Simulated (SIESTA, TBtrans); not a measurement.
# Green-function transport: 21 atomic layers of InP(001), P-terminated, between Ag(100) leads (relaxed at zero bias, lead layers held), part 3 of 3

Which level of theory is enough for the transmission of 21 atomic layers of InP(001), P-terminated, between Ag(100) leads (relaxed at zero bias, lead layers held)? The current runs along the third cell vector; the first and last atoms are layers of the leads.

SIESTA 5.4.2 and TBtrans 5.4.2; PBE, numerical atomic orbitals (DZP), PseudoDojo norm-conserving files converted to PSML; other levels are named step by step (the session's first sound run).

So far, conductance (G₀): step 5 (T(E) at 0 V, case PBE, DZP, periodic) 0.00252. Also open channels of the lead: step 5 1.83.

### Step 6. Self-consistent junction, 0 V, case basis SZP

This step: PBE, numerical atomic orbitals (SZP), PseudoDojo norm-conserving files converted to PSML; periodic run of the junction (SIESTA 5.4.2).

Changed here: basis SZP. A smaller basis is cheaper as a rule and a larger one more complete; the conductance shows what that is worth. The electrode was run again at this level first.

Contents of DEV.fdf:

```
SystemLabel DEV
NumberOfAtoms 47
NumberOfSpecies 3
%block ChemicalSpeciesLabel
  1 47 Ag
  2 15 P
  3 49 In
%endblock ChemicalSpeciesLabel
LatticeConstant 1.0 Ang
%block LatticeVectors
  4.150000 0.000000 0.000000
  0.000000 4.150000 0.000000
  0.000000 0.000000 58.242851
%endblock LatticeVectors
AtomicCoordinatesFormat Ang
%block AtomicCoordinatesAndAtomicSpecies
  0.000000 0.000000 1.037500 1
  2.075000 2.075000 1.037500 1
  2.075000 0.000000 3.112500 1
  0.000000 2.075000 3.112500 1
  0.000000 0.000000 5.187500 1
  2.075000 2.075000 5.187500 1
  2.075000 0.000000 7.262500 1
  0.000000 2.075000 7.262500 1
  -0.000000 0.000000 9.305097 1
  2.075000 2.075000 9.297205 1
  2.075000 -0.000000 11.275040 1
  -0.000000 2.075000 11.527812 1
  -0.000000 -0.000000 12.978044 2
  2.075000 0.000000 14.536773 3
  2.075000 2.075000 16.025376 2
  -0.000000 2.075000 17.521497 3
  0.000000 0.000000 19.021408 2
  2.075000 0.000000 20.534676 3
  2.075000 2.075000 22.042631 2
  -0.000000 2.075000 23.554315 3
  0.000000 0.000000 25.063267 2
  2.075000 0.000000 26.574116 3
  2.075000 2.075000 28.084161 2
  -0.000000 2.075000 29.594222 3
  0.000000 0.000000 31.105107 2
  2.075000 0.000000 32.613852 3
  2.075000 2.075000 34.125610 2
  0.000000 2.075000 35.633415 3
  0.000000 0.000000 37.146781 2
  2.075000 -0.000000 38.646150 3
  2.075000 2.075000 40.142363 2
  0.000000 2.075000 41.631311 3
  0.000000 0.000000 43.189872 2
  2.075000 0.000000 44.638404 1
  0.000000 2.075000 44.894803 1
  -0.000000 0.000000 46.862670 1
  2.075000 2.075000 46.871158 1
  2.075000 0.000000 48.920815 1
  0.000000 2.075000 48.923469 1
  0.000000 0.000000 50.980351 1
  2.075000 2.075000 50.980351 1
  2.075000 0.000000 53.055351 1
  0.000000 2.075000 53.055351 1
  0.000000 0.000000 55.130351 1
  2.075000 2.075000 55.130351 1
  2.075000 0.000000 57.205351 1
  0.000000 2.075000 57.205351 1
%endblock AtomicCoordinatesAndAtomicSpecies
XC.Functional GGA
XC.Authors PBE
PAO.BasisSize SZP
PAO.EnergyShift 0.01 Ry
PAO.SplitNorm 0.15
Mesh.Cutoff 300 Ry
ElectronicTemperature 300 K
Spin non-polarized
MaxSCFIterations 200
SCF.MustConverge true
SCF.DM.Tolerance 0.0001
SCF.H.Tolerance 0.001 eV
SCF.Mixer.Method Pulay
SCF.Mixer.Weight 0.05
SCF.Mixer.History 10
WriteMullikenPop 1
%block kgrid.MonkhorstPack
  6 0 0 0.0
  0 6 0 0.0
  0 0 2 0.0
%endblock kgrid.MonkhorstPack
%block TS.Elecs
  Left
  Right
%endblock TS.Elecs
%block TS.Elec.Left
  HS ELEC.TSHS
  DM-init bulk
  chemical-potential Left
  semi-inf-direction -A3
  electrode-position 1
  bulk true
  Eta 0.0001 eV
  Out-of-core true
  tbt.Out-of-core false
%endblock TS.Elec.Left
%block TS.Elec.Right
  HS ELEC.TSHS
  DM-init bulk
  chemical-potential Right
  semi-inf-direction +A3
  electrode-position end -1
  bulk true
  Eta 0.0001 eV
  Out-of-core true
  tbt.Out-of-core false
%endblock TS.Elec.Right
%block TS.ChemPots
  Left
  Right
%endblock TS.ChemPots
%block TS.ChemPot.Left
  mu V/2
  contour.eq
    begin
      C-Left
      T-Left
    end
%endblock TS.ChemPot.Left
%block TS.Contour.C-Left
  part circle
  from -110.0 eV + V/2 to -10 kT + V/2
  points 40
  method g-legendre
%endblock TS.Contour.C-Left
%block TS.Contour.T-Left
  part tail
  from prev to inf
  points 10
  method g-fermi
%endblock TS.Contour.T-Left
%block TS.ChemPot.Right
  mu -V/2
  contour.eq
    begin
      C-Right
      T-Right
    end
%endblock TS.ChemPot.Right
%block TS.Contour.C-Right
  part circle
  from -110.0 eV - V/2 to -10 kT - V/2
  points 40
  method g-legendre
%endblock TS.Contour.C-Right
%block TS.Contour.T-Right
  part tail
  from prev to inf
  points 10
  method g-fermi
%endblock TS.Contour.T-Right
TS.Elecs.Neglect.Principal true
TS.Contours.Eq.Pole 2.5 eV
%block TS.Contours.nEq
  neq
%endblock TS.Contours.nEq
%block TS.Contour.nEq.neq
  part line
  from -|V|/2 - 5 kT to |V|/2 + 5 kT
  delta 0.02 eV
  method mid-rule
%endblock TS.Contour.nEq.neq
Diag.ParallelOverK true
SaveElectrostaticPotential true
DM.UseSaveDM true
SolutionMethod diagon
TS.HS.Save true
```

Run with:

```sh
$ OMP_NUM_THREADS=1 mpirun -n 4 siesta DEV.fdf > szp.scf0.out
```

Log:

```text
[...]
initatomlists: Number of atoms, orbitals, and projectors:     47   577   846
siesta: k-grid: Number of k-points = 46
Attempting to read DM from file... Failed...
InitMesh: MESH = 48 x 48 x 640 = 1474560
[...]
iscf     Eharris(eV)        E_KS(eV)     FreeEng(eV)     dDmax    Ef(eV) dHmax(eV)
[...]
scf:   28  -129783.606816  -129783.606817  -129783.623046  0.000047 -3.120371  0.003678
   scf:   29  -129783.606814  -129783.606816  -129783.623046  0.000035 -3.120420  0.002768
   scf:   30  -129783.606810  -129783.606813  -129783.623047  0.000042 -3.120441  0.001658
   scf:   31  -129783.606810  -129783.606812  -129783.623047  0.000023 -3.120481  0.000840
[...]
SCF Convergence by DM+H criterion
max |DM_out - DM_in|         :     0.0000226916
max |H_out - H_in|      (eV) :     0.0008403592
SCF cycle converged after 31 iterations
siesta:         Total = -129783.606812
siesta:         Fermi =      -3.120481
Job completed
```

It took 6.1 min on 4 MPI ranks of Arm Neoverse V1, shared host; peak memory 1.6 GiB.

Numbers from this step:

```yaml
free_energy: -129783.6230 eV
fermi_energy: -3.120 eV
orbitals: 577
lead_step: 0.006485 eV
```

Counted from each run's Fermi level, the end layer's on-site energies lie 0.0065 eV from those of the bulk electrode, a small step on average. The largest force on an atom between the electrode layers is 0.42 eV/Å.

### Step 7. Transmission at zero bias, case basis SZP

This step: PBE, numerical atomic orbitals (SZP), PseudoDojo norm-conserving files converted to PSML; Hamiltonian of the periodic cell between leads' self-energies (TBtrans 5.4.2).

Contents of TBT.fdf:

```
TS.Voltage 0 eV
TBT.HS DEV.TSHS
%block TBT.k
  8 0 0 0.0
  0 8 0 0.0
  0 0 1 0.0
%endblock TBT.k
%block TBT.Contour.line
  from -1.02 eV to 1.02 eV
  delta 0.04 eV
  method mid-rule
%endblock TBT.Contour.line
TBT.T.Bulk true
TBT.DOS.Gf true
TBT.T.Eig 3
TBT.Elecs.Eta 0.0001 eV
%include DEV.fdf
```

Run with:

```sh
$ OMP_NUM_THREADS=1 mpirun -n 4 tbtrans TBT.fdf > szp.tbt0.out
```

Log:

```text
[set-up: chosen lines alone; mixer, timer, moment and ruler lines and repeats of a warning are left out throughout]
                           *  WELCOME TO TBtrans  *
reinit: Reading from file TBT.fdf
reinit: System Label: DEV
tbt: Number of transport k-points = 34
tbt: Electronic temperature (reference)             =  300.0000 K
tbt: No applied bias
tbt:           >> Electrodes <<
tbt: >> Left
tbt:   Chemical shift                               =    0.000000 eV
tbt:   Electronic temperature                       =  300.000000 K
[...]
tbt:   Electronic temperature                       =  300.000000 K
tbt:   Electrode self-energy imaginary Eta          =  0.1000E-03 eV
ts:              >> TBtrans contour <<
 Left principal cell is perfect!
 Right principal cell is perfect!
Region (31): [A]-device
  [ 9 -- 39 ]
  [ 1 -- 8 ]
  [ 9 -- 14 ]
  [ 40 -- 47 ]
  [ 33 -- 39 ]
Region (6): [TRI] device region
tbt: [memory] sum of electrode and sparse: 10.563 MB
tbt: Estimated file size of DEV.TBT.nc: 3.864 MB
[...]
Currents (ensure entire Fermi function window):
Left -> Right, V [V] / I [A]:  0.00000     V /  0.00000     A
Left -> Right, V [V] / P [W]:  0.00000     V /  0.00000     W
```

Wall time 61 s (4 MPI ranks); peak memory 0.22 GiB.

This step gave:

* transmission at the Fermi level: 0.001795
* conductance: 0.001821 G₀
* conductance per area: 8.19e11 S/m²

One spin. The transmission by energy, zero at the Fermi level:

```csv
energy (eV),transmission
-1.000,0.0599
-0.960,0.0793
-0.920,0.0325
-0.880,0.0720
-0.800,0.0103
-0.720,0.0100
-0.640,0.0128
-0.600,0.0146
-0.520,0.00809
-0.440,0.00593
-0.360,0.00445
-0.320,0.00388
-0.240,0.00300
-0.160,0.00240
-0.120,0.00218
-0.040,0.00189
0.000,0.00179
0.040,0.00174
0.120,0.00172
0.160,0.00176
0.240,0.00197
0.320,0.00243
0.360,0.00280
0.440,0.00406
0.520,0.00660
0.600,0.0113
0.640,0.0140
0.720,0.0157
0.800,0.0125
0.880,0.0106
0.920,0.0110
1.000,0.0171
```

The conductance is 0.00182 G0, 28 % under that of the case PBE, DZP, periodic. At the Fermi level one eigenchannel carries it, with T = 0.0018 (means over the transverse mesh). A single transverse k-point gives 98 % of T at the Fermi level, so the value hangs on the mesh. Per area that is a resistance of 1.22 Ω µm².

### Step 8. Levels compared

This step: transmission of one junction over levels of basis, functional and code, with cost (SIESTA post-processed).

The levels are set side by side. They share one geometry, unless a row names other leads, so they differ by the settings that each row names.

Times from shared hosts. Ladder, by row:

```csv
level,program,"T at E_F, sum over listed spins",conductance (G0),r.m.s. of T(E) from the first row,"core-minutes, all zero-bias steps"
"PBE, DZP, periodic",TBtrans,0.00248,0.002519,0,70.9
basis SZP,TBtrans,0.001795,0.001821,0.009406,29.11
```

1e-10 stands for smaller values and for energies where a level's lead has no channel. Transmission against energy, zero at the Fermi level:

```csv
energy (eV),"PBE, DZP, periodic",basis SZP
-1.000,0.0563,0.0599
-0.960,0.0734,0.0793
-0.920,0.0922,0.0325
-0.880,0.0620,0.0720
-0.840,0.0367,0.0150
-0.800,0.0120,0.0103
-0.720,0.0112,0.0100
-0.680,0.0124,0.0105
-0.640,0.0154,0.0128
-0.560,0.0127,0.00994
-0.520,0.0106,0.00809
-0.440,0.00798,0.00593
-0.400,0.00704,0.00512
-0.360,0.00619,0.00445
-0.280,0.00477,0.00340
-0.240,0.00421,0.00300
-0.200,0.00374,0.00267
-0.120,0.00304,0.00218
-0.080,0.00279,0.00201
-0.040,0.00261,0.00189
0.000,0.00248,0.00179
0.040,0.00240,0.00174
0.080,0.00237,0.00171
0.120,0.00239,0.00172
0.200,0.00260,0.00184
0.240,0.00281,0.00197
0.280,0.00312,0.00216
0.360,0.00418,0.00280
0.400,0.00505,0.00332
0.440,0.00626,0.00406
0.520,0.0101,0.00660
0.560,0.0126,0.00867
0.640,0.0160,0.0140
0.680,0.0155,0.0158
0.720,0.0141,0.0157
0.800,0.0116,0.0125
0.840,0.0113,0.0112
0.880,0.0121,0.0106
0.960,0.0192,0.0128
1.000,0.0289,0.0171
```

### Step 9. Outcome

* conductance, PBE, DZP, periodic: 0.00252 G₀
* conductance, basis SZP: 0.00182 G₀
* largest force component left on a free atom in the relaxation shown, at its settings: 0.0652 eV/Å

The conductance is 0.00252 G0 by PBE, DZP, periodic and spans 0.00182 (basis SZP) to 0.00252 G0 (PBE, DZP, periodic) over the 2 levels of the ladder counted here; side tests aren't counted. So the choice matters moderately. In the case PBE, DZP, periodic the junction passes 0.14 % of what the lead's channels allow, which is tunnelling. Among rungs that give a conductance the cost spans 29 to 71 core-minutes on shared hosts, where costs within about 30 % count as alike and the number of cycles enters too; no other level comes within 10 % of the conductance by PBE, DZP, periodic. The transverse mesh and the energy step were not refined, so the conductance is not shown to be converged. The barrier is strained to the lead's lattice, with one termination and registry; semilocal functionals give it too small a gap. Of the session's 8 records, 1 is not shown: repeated electrode runs and relaxations, cycles of the same form as earlier ones, some side tests of settings, or summaries that rest on unsound runs.

[Logs are printed without paths, hosts, clocks, repeated set-up lines and the standing remarks that a program may print on its own settings, such as how far it seeks lower states.]

[Hosts, paths, dates, database ids (printed as entryN), source tags and the programs' standing remarks are cut or masked in the printed files.]

[The hand estimate by Mott's formula is printed only where it lies within 25 % of the full integral.]
